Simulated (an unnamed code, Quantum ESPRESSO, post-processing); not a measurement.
# Charging H-GaAs-Cl chair, 1 layer, part 3 of 5

Aim: potential against charge for H-GaAs-Cl chair, 1 layer facing a metal electrode, and the capacitance that follows.

Quantum ESPRESSO 7.5; plane-wave DFT, PBE, GBRV ultrasoft pseudopotentials; geometry by the unnamed code with PAW datasets.

So far. Step 3 (Ground state: charge -0.0411 e): Gauss's law asks for a slope of 180.95 q/A = -0.509 eV/Å in the gap; the run gives -0.508. Step 4 (SCF with pw.x: charge -0.0205 e): The electrode's potential over the Fermi level goes from 0.741 to 2.506 eV, the far face's from 4.417 to 4.664 eV.

**5. Self-consistent run**

The input, q2.in:

```
&control
  prefix = 'q2'
  outdir = './out'
  pseudo_dir = './pseudo'
  calculation = 'scf'
  tprnfor = .true.
/
&system
  ibrav = 0
  nat = 4
  ntyp = 4
  ecutwfc = 40
  ecutrho = 200
  occupations = 'smearing'
  smearing = 'fd'
  degauss = 0.004
  assume_isolated = 'esm'
  esm_bc = 'bc3'
  tot_charge = 0.0
/
&electrons
  conv_thr = 1e-08
  mixing_beta = 0.4
  electron_maxstep = 120
  mixing_mode = 'local-TF'
  startingpot = 'file'
/
ATOMIC_SPECIES
  Cl  35.4500  cl_pbe_v1.4.uspp.F.UPF
  As  74.9216  as_pbe_v1.uspp.F.UPF
  Ga  69.7230  ga_pbe_v1.4.uspp.F.UPF
  H   1.0080  h_pbe_v1.4.uspp.F.UPF
CELL_PARAMETERS angstrom
  4.10739765937668 0.00000000000000 0.00000000000000
  -2.05369882968834 3.55711071646495 -0.00000000000000
  0.00000000000000 -0.00000000000000 20.54333333330000
ATOMIC_POSITIONS crystal
  Cl  0.666666666667 0.333333333333 -0.013002715865
  As  0.666666666667 0.333333333333 0.093478339219
  Ga  0.333333333333 0.666666666667 0.131212694988
  H   0.333333333333 0.666666666667 0.207713084193
K_POINTS automatic
  24 24 1 0 0 0
```

Command:

```console
cp -r out/q1.save out/q2.save
OMP_NUM_THREADS=1 mpirun -n 4 pw.x -nk 4 -in q2.in > q2.out
```

The program printed:

```text
[banner, memory and clock lines left out]
Program PWSCF v.7.5 starts
[...]
Message from routine setup:
[...]
number of electrons       =        32.00
     number of Kohn-Sham states=           20
     kinetic-energy cutoff     =      40.0000  Ry
     charge density cutoff     =     200.0000  Ry
[...]
number of k points=    61  Fermi-Dirac smearing, width (Ry)=  0.0040
[...]
Dense  grid:    96781 G-vectors     FFT dimensions: (  36,  36, 180)
[...]
The initial density is read from file :
[...]
negative rho (up, down):  1.414E-02 0.000E+00
     Starting wfcs are   21 randomized atomic wfcs
[...]
negative rho (up, down):  1.415E-02 0.000E+00
[...]
estimated scf accuracy    <       0.00406074 Ry
[...]
negative rho (up, down):  1.423E-02 0.000E+00
[...]
estimated scf accuracy    <       0.00241486 Ry
[...]
negative rho (up, down):  1.406E-02 0.000E+00
[...]
estimated scf accuracy    <       0.00033997 Ry
[...]
negative rho (up, down):  1.394E-02 0.000E+00
[...]
estimated scf accuracy    <       0.00028727 Ry
[...]
negative rho (up, down):  1.384E-02 0.000E+00
[...]
estimated scf accuracy    <       0.00009442 Ry
[...]
negative rho (up, down):  1.390E-02 0.000E+00
[...]
estimated scf accuracy    <       0.00003014 Ry
[...]
negative rho (up, down):  1.393E-02 0.000E+00
[...]
estimated scf accuracy    <       0.00000465 Ry
[...]
negative rho (up, down):  1.394E-02 0.000E+00
[...]
estimated scf accuracy    <       0.00001347 Ry
[...]
negative rho (up, down):  1.403E-02 0.000E+00
[...]
estimated scf accuracy    <       0.00000712 Ry
[...]
negative rho (up, down):  1.413E-02 0.000E+00
[...]
estimated scf accuracy    <       0.00000079 Ry
[...]
negative rho (up, down):  1.411E-02 0.000E+00
[...]
estimated scf accuracy    <       0.00000046 Ry
[...]
negative rho (up, down):  1.413E-02 0.000E+00
[...]
estimated scf accuracy    <       0.00000009 Ry
[...]
negative rho (up, down):  1.415E-02 0.000E+00
[...]
estimated scf accuracy    <       0.00000002 Ry
[...]
negative rho (up, down):  1.415E-02 0.000E+00
[...]
estimated scf accuracy    <       0.00000001 Ry
[...]
negative rho (up, down):  1.416E-02 0.000E+00
[...]
the Fermi energy is    -4.8642 ev
!    total energy              =    -490.12866365 Ry
     estimated scf accuracy    <          1.5E-09 Ry
     smearing contrib. (-TS)   =      -0.00000002 Ry
     internal energy E=F+TS    =    -490.12866363 Ry
[...]
one-electron contribution =   -7471.28377165 Ry
     hartree contribution      =    3733.63268495 Ry
     xc contribution           =     -90.13423961 Ry
     ewald contribution        =    3337.65666268 Ry
     convergence has been achieved in  15 iterations
     negative rho (up, down):  1.416E-02 0.000E+00
[...]
Total force =     0.005768     Total SCF correction =     0.000185
[...]
```

Numbers from this step:

| Quantity | Value |
| --- | --- |
| Fermi energy | -4.864 eV |
| vacuum line at the lower end of the cell, over the Fermi level | 5.497 eV |
| slope of the potential above | -1.62e-4 eV/Å |
| vacuum line at the upper end of the cell, over the Fermi level | 4.864 eV |

The run needed 15 iterations to bring the estimated error under 1e-08 Ry.

The electrode's potential over the Fermi level goes from 2.506 to 4.864 eV, the far face's from 4.664 to 5.497 eV. The neutral sheet has a gap, in which the smearing places the Fermi level.

**6. Self-consistent run: charge 0.0205 e**

q3.in, as its differences from the input of step 5:

```diff
@@ -1,3 +1,3 @@
 &control
-  prefix = 'q2'
+  prefix = 'q3'
   outdir = './out'
@@ -18,3 +18,3 @@
   esm_bc = 'bc3'
-  tot_charge = 0.0
+  tot_charge = 0.0205
 /
```

Command:

```console
cp -r out/q2.save out/q3.save
OMP_NUM_THREADS=1 mpirun -n 4 pw.x -nk 4 -in q3.in > q3.out
```

The program printed:

```text
[banner, memory and clock lines left out]
Program PWSCF v.7.5 starts
[...]
Message from routine setup:
[...]
number of electrons       =        31.98
     number of Kohn-Sham states=           20
     kinetic-energy cutoff     =      40.0000  Ry
     charge density cutoff     =     200.0000  Ry
[...]
number of k points=    61  Fermi-Dirac smearing, width (Ry)=  0.0040
[...]
Dense  grid:    96781 G-vectors     FFT dimensions: (  36,  36, 180)
[...]
The initial density is read from file :
[...]
negative rho (up, down):  1.415E-02 0.000E+00
     Starting wfcs are   21 randomized atomic wfcs
[...]
negative rho (up, down):  1.417E-02 0.000E+00
[...]
estimated scf accuracy    <       0.00376652 Ry
[...]
negative rho (up, down):  1.430E-02 0.000E+00
[...]
estimated scf accuracy    <       0.00223203 Ry
[...]
negative rho (up, down):  1.410E-02 0.000E+00
[...]
estimated scf accuracy    <       0.00028492 Ry
[...]
negative rho (up, down):  1.392E-02 0.000E+00
[...]
estimated scf accuracy    <       0.00024926 Ry
[...]
negative rho (up, down):  1.383E-02 0.000E+00
[...]
estimated scf accuracy    <       0.00006216 Ry
[...]
negative rho (up, down):  1.389E-02 0.000E+00
[...]
estimated scf accuracy    <       0.00002463 Ry
[...]
negative rho (up, down):  1.394E-02 0.000E+00
[...]
estimated scf accuracy    <       0.00000602 Ry
[...]
negative rho (up, down):  1.393E-02 0.000E+00
[...]
estimated scf accuracy    <       0.00002185 Ry
[...]
negative rho (up, down):  1.405E-02 0.000E+00
[...]
estimated scf accuracy    <       0.00001438 Ry
[...]
negative rho (up, down):  1.409E-02 0.000E+00
[...]
estimated scf accuracy    <       0.00000355 Ry
[...]
negative rho (up, down):  1.410E-02 0.000E+00
[...]
estimated scf accuracy    <       0.00000028 Ry
[...]
negative rho (up, down):  1.409E-02 0.000E+00
[...]
estimated scf accuracy    <       0.00000092 Ry
[...]
negative rho (up, down):  1.412E-02 0.000E+00
[...]
estimated scf accuracy    <       0.00000010 Ry
[...]
negative rho (up, down):  1.413E-02 0.000E+00
[...]
estimated scf accuracy    <       0.00000020 Ry
[...]
negative rho (up, down):  1.416E-02 0.000E+00
[...]
estimated scf accuracy    <       0.00000008 Ry
[...]
negative rho (up, down):  1.416E-02 0.000E+00
[...]
estimated scf accuracy    <       0.00000002 Ry
[...]
negative rho (up, down):  1.417E-02 0.000E+00
[...]
the Fermi energy is    -7.0821 ev
!    total energy              =    -490.11926396 Ry
     estimated scf accuracy    <          1.4E-09 Ry
     smearing contrib. (-TS)   =      -0.00020358 Ry
     internal energy E=F+TS    =    -490.11906038 Ry
[...]
one-electron contribution =   -7467.65236078 Ry
     hartree contribution      =    3729.99872771 Ry
     xc contribution           =     -90.12209000 Ry
     ewald contribution        =    3337.65666268 Ry
     convergence has been achieved in  17 iterations
     negative rho (up, down):  1.417E-02 0.000E+00
[...]
Total force =     0.006823     Total SCF correction =     0.000037
[...]
```

Read from the output:

| Quantity | Value |
| --- | --- |
| Fermi energy | -7.082 eV |
| vacuum line at the lower end of the cell, over the Fermi level | 6.155 eV |
| slope of the potential above | 0.2531 eV/Å |
| vacuum line at the upper end of the cell, over the Fermi level | 7.082 eV |

The electrode's potential over the Fermi level goes from 4.864 to 7.082 eV, the far face's from 5.497 to 6.155 eV. The neutral sheet has a gap, in which the smearing places the Fermi level.

**7. Ground state: charge 0.0411 e**

q4.in, as its differences from the input of step 6:

```diff
@@ -1,3 +1,3 @@
 &control
-  prefix = 'q3'
+  prefix = 'q4'
   outdir = './out'
@@ -18,3 +18,3 @@
   esm_bc = 'bc3'
-  tot_charge = 0.0205
+  tot_charge = 0.0411
 /
```

Command:

```console
cp -r out/q3.save out/q4.save
OMP_NUM_THREADS=1 mpirun -n 4 pw.x -nk 4 -in q4.in > q4.out
```

The program printed:

```text
[banner, memory and clock lines left out]
Program PWSCF v.7.5 starts
[...]
Message from routine setup:
[...]
number of electrons       =        31.96
     number of Kohn-Sham states=           20
     kinetic-energy cutoff     =      40.0000  Ry
     charge density cutoff     =     200.0000  Ry
[...]
number of k points=    61  Fermi-Dirac smearing, width (Ry)=  0.0040
[...]
Dense  grid:    96781 G-vectors     FFT dimensions: (  36,  36, 180)
[...]
The initial density is read from file :
[...]
negative rho (up, down):  1.416E-02 0.000E+00
     Starting wfcs are   21 randomized atomic wfcs
[...]
negative rho (up, down):  1.415E-02 0.000E+00
[...]
estimated scf accuracy    <       0.00378565 Ry
[...]
negative rho (up, down):  1.424E-02 0.000E+00
[...]
estimated scf accuracy    <       0.00224928 Ry
[...]
negative rho (up, down):  1.408E-02 0.000E+00
[...]
estimated scf accuracy    <       0.00034449 Ry
[...]
negative rho (up, down):  1.396E-02 0.000E+00
[...]
estimated scf accuracy    <       0.00028403 Ry
[...]
negative rho (up, down):  1.386E-02 0.000E+00
[...]
estimated scf accuracy    <       0.00009291 Ry
[...]
negative rho (up, down):  1.391E-02 0.000E+00
[...]
estimated scf accuracy    <       0.00002022 Ry
[...]
negative rho (up, down):  1.394E-02 0.000E+00
[...]
estimated scf accuracy    <       0.00000702 Ry
[...]
negative rho (up, down):  1.395E-02 0.000E+00
[...]
estimated scf accuracy    <       0.00001490 Ry
[...]
negative rho (up, down):  1.400E-02 0.000E+00
[...]
estimated scf accuracy    <       0.00000995 Ry
[...]
negative rho (up, down):  1.416E-02 0.000E+00
[...]
estimated scf accuracy    <       0.00000134 Ry
[...]
negative rho (up, down):  1.413E-02 0.000E+00
[...]
estimated scf accuracy    <       0.00000228 Ry
[...]
negative rho (up, down):  1.414E-02 0.000E+00
[...]
estimated scf accuracy    <       0.00000046 Ry
[...]
negative rho (up, down):  1.415E-02 0.000E+00
[...]
estimated scf accuracy    <       0.00000010 Ry
[...]
negative rho (up, down):  1.417E-02 0.000E+00
[...]
estimated scf accuracy    <       0.00000002 Ry
[...]
negative rho (up, down):  1.416E-02 0.000E+00
[...]
estimated scf accuracy    <       0.00000001 Ry
[...]
negative rho (up, down):  1.417E-02 0.000E+00
[...]
the Fermi energy is    -8.7139 ev
!    total energy              =    -490.10730347 Ry
     estimated scf accuracy    <          3.7E-09 Ry
     smearing contrib. (-TS)   =      -0.00030335 Ry
     internal energy E=F+TS    =    -490.10700011 Ry
[...]
one-electron contribution =   -7463.98747849 Ry
     hartree contribution      =    3726.33354611 Ry
     xc contribution           =     -90.10973042 Ry
     ewald contribution        =    3337.65666268 Ry
     convergence has been achieved in  16 iterations
     negative rho (up, down):  1.417E-02 0.000E+00
[...]
Total force =     0.009876     Total SCF correction =     0.000304
[...]
```

This step gave:

- Fermi energy: -8.714 eV
- vacuum line at the lower end of the cell, over the Fermi level: 6.212 eV
- slope of the potential above: 0.5075 eV/Å
- vacuum line at the upper end of the cell, over the Fermi level: 8.713 eV

The electrode's potential over the Fermi level goes from 7.082 to 8.713 eV, the far face's from 6.155 to 6.212 eV.

**8. Self-consistent run: charge 0.0822 e**

q5.in, as its differences from the input of step 7:

```diff
@@ -1,3 +1,3 @@
 &control
-  prefix = 'q4'
+  prefix = 'q5'
   outdir = './out'
@@ -18,3 +18,3 @@
   esm_bc = 'bc3'
-  tot_charge = 0.0411
+  tot_charge = 0.0822
 /
```

Command:

```console
cp -r out/q4.save out/q5.save
OMP_NUM_THREADS=1 mpirun -n 4 pw.x -nk 4 -in q5.in > q5.out
```

The program printed:

```text
[banner, memory and clock lines left out]
Program PWSCF v.7.5 starts
[...]
Message from routine setup:
[...]
number of electrons       =        31.92
     number of Kohn-Sham states=           20
     kinetic-energy cutoff     =      40.0000  Ry
     charge density cutoff     =     200.0000  Ry
[...]
number of k points=    61  Fermi-Dirac smearing, width (Ry)=  0.0040
[...]
Dense  grid:    96781 G-vectors     FFT dimensions: (  36,  36, 180)
[...]
The initial density is read from file :
[...]
negative rho (up, down):  1.416E-02 0.000E+00
     Starting wfcs are   21 randomized atomic wfcs
[...]
negative rho (up, down):  1.425E-02 0.000E+00
[...]
estimated scf accuracy    <       0.01468531 Ry
[...]
negative rho (up, down):  1.489E-02 0.000E+00
[...]
estimated scf accuracy    <       0.00889755 Ry
[...]
negative rho (up, down):  1.416E-02 0.000E+00
[...]
estimated scf accuracy    <       0.00114381 Ry
[...]
negative rho (up, down):  1.402E-02 0.000E+00
[...]
estimated scf accuracy    <       0.00089085 Ry
[...]
negative rho (up, down):  1.393E-02 0.000E+00
[...]
estimated scf accuracy    <       0.00026092 Ry
[...]
negative rho (up, down):  1.391E-02 0.000E+00
[...]
estimated scf accuracy    <       0.00006190 Ry
[...]
negative rho (up, down):  1.395E-02 0.000E+00
[...]
estimated scf accuracy    <       0.00003992 Ry
[...]
negative rho (up, down):  1.391E-02 0.000E+00
[...]
estimated scf accuracy    <       0.00007746 Ry
[...]
negative rho (up, down):  1.394E-02 0.000E+00
[...]
estimated scf accuracy    <       0.00004815 Ry
[...]
negative rho (up, down):  1.409E-02 0.000E+00
[...]
estimated scf accuracy    <       0.00001701 Ry
[...]
negative rho (up, down):  1.405E-02 0.000E+00
[...]
estimated scf accuracy    <       0.00000434 Ry
[...]
negative rho (up, down):  1.406E-02 0.000E+00
[...]
estimated scf accuracy    <       0.00000176 Ry
[...]
negative rho (up, down):  1.410E-02 0.000E+00
[...]
estimated scf accuracy    <       0.00000102 Ry
[...]
negative rho (up, down):  1.418E-02 0.000E+00
[...]
estimated scf accuracy    <       0.00000073 Ry
[...]
negative rho (up, down):  1.417E-02 0.000E+00
[...]
estimated scf accuracy    <       0.00000009 Ry
[...]
negative rho (up, down):  1.417E-02 0.000E+00
[...]
estimated scf accuracy    <       0.00000008 Ry
[...]
negative rho (up, down):  1.417E-02 0.000E+00
[...]
estimated scf accuracy    <       0.00000007 Ry
[...]
negative rho (up, down):  1.417E-02 0.000E+00
[...]
estimated scf accuracy    <       0.00000004 Ry
[...]
negative rho (up, down):  1.418E-02 0.000E+00
[...]
estimated scf accuracy    <       0.00000003 Ry
[...]
negative rho (up, down):  1.419E-02 0.000E+00
[...]
the Fermi energy is   -11.9504 ev
!    total energy              =    -490.07609165 Ry
     estimated scf accuracy    <          9.8E-09 Ry
     smearing contrib. (-TS)   =      -0.00041818 Ry
     internal energy E=F+TS    =    -490.07567346 Ry
[...]
one-electron contribution =   -7456.62535183 Ry
     hartree contribution      =    3718.97762035 Ry
     xc contribution           =     -90.08460466 Ry
     ewald contribution        =    3337.65666268 Ry
     convergence has been achieved in  20 iterations
     negative rho (up, down):  1.419E-02 0.000E+00
[...]
Total force =     0.016528     Total SCF correction =     0.000325
[...]
```

Numbers from this step:

* Fermi energy: -11.95 eV
* vacuum line at the lower end of the cell, over the Fermi level: 6.286 eV
* slope of the potential above: 1.015 eV/Å
* vacuum line at the upper end of the cell, over the Fermi level: 11.95 eV

The electrode's potential over the Fermi level goes from 8.713 to 11.949 eV, the far face's from 6.212 to 6.286 eV.

Gauss's law asks for a slope of 180.95 q/A = 1.018 eV/Å in the gap; the run gives 1.015.

Each curve counts from the Fermi level of its own run.

The potential energy (potential at -0.0411 e) oscillates, so the rows of the table below give means over windows of 1 Å about each position, cut where the curve ends. Its maxima inside the range that stand out by 2 % of the span (Å: eV): 0.7: 1.56, 1.9: 16.9, 5.2: 3.10. Its minima: -0.2: -7.40, 1.3: -1.53, 2.6: -10.0.

The runs together. The potential energy by z; means over each step:

```
z (Å)  potential at -0.0411 e (eV)  potential at -0.0205 e (eV)  potential at 0 e (eV)  potential at 0.0205 e (eV)  potential at 0.0411 e (eV)  potential at 0.0822 e (eV)
  -10                         4.42                         4.66                   5.50                        6.15                        6.21                        6.29
   -9                         4.42                         4.66                   5.50                        6.15                        6.21                        6.29
   -8                         4.42                         4.66                   5.50                        6.15                        6.21                        6.29
   -7                         4.42                         4.66                   5.50                        6.15                        6.21                        6.29
   -6                         4.42                         4.66                   5.50                        6.15                        6.21                        6.29
   -5                         4.42                         4.66                   5.50                        6.15                        6.21                        6.29
   -4                         4.42                         4.66                   5.50                        6.15                        6.21                        6.29
   -3                         4.41                         4.66                   5.49                        6.15                        6.21                        6.28
   -2                         4.31                         4.56                   5.39                        6.05                        6.11                        6.18
   -1                         1.10                         1.35                   2.18                        2.83                        2.89                        2.95
    0                        -3.99                        -3.75                  -2.92                       -2.27                       -2.21                       -2.15
    1                        0.717                        0.947                   1.76                        2.42                        2.48                        2.55
    2                         8.62                         8.84                   9.65                        10.3                        10.4                        10.4
    3                        -6.10                        -5.85                  -5.01                       -4.33                       -4.25                       -4.12
    4                         1.29                         1.62                   2.54                        3.31                        3.47                        3.77
    5                         2.88                         3.34                   4.39                        5.30                        5.61                        6.21
    6                         2.88                         3.56                   4.84                        5.98                        6.52                        7.59
    7                         2.40                         3.33                   4.86                        6.25                        7.05                        8.62
    8                         1.90                         3.08                   4.86                        6.51                        7.56                        9.64
    9                         1.39                         2.83                   4.86                        6.76                        8.07                        10.7
   10                        0.967                         2.62                   4.86                        6.97                        8.49                        11.5
```

**9. Potential against charge, and the capacitance**

The electrode's potential less the Fermi level by charge of the slab:

```
charge of the slab (1e13 e/cm²)  electrode's potential less the Fermi level (eV)
                          -2.81                                            0.741
                          -1.40                                             2.51
                           0.00                                             4.86
                           1.40                                             7.08
                           2.81                                             8.71
                           5.63                                             11.9
```

Slopes between neighbouring charges; a slope that includes zero charge spans the gap. Differential capacitance against charge of the slab:

```
charge of the slab (1e13 e/cm²)  differential capacitance (μF/cm²)
                          -2.11                               1.28
                          -0.70                              0.953
                           0.70                               1.01
                           2.11                               1.38
                           4.22                               1.39
```

[end of part 3 of 5]

[Logs are printed without paths, hosts, clocks, repeated set-up lines and the standing remarks that a program may print on its own settings, such as how far it seeks lower states.]

[Hosts, paths, dates, database ids (printed as entryN), source tags and the programs' standing remarks are cut or masked in the printed files.]

[Maps of the electrostatic potential energy from the unnamed code leave out the sawtooth potential of an applied field or a dipole correction, so their vacuum need not be flat; planar profiles and work functions include it.]
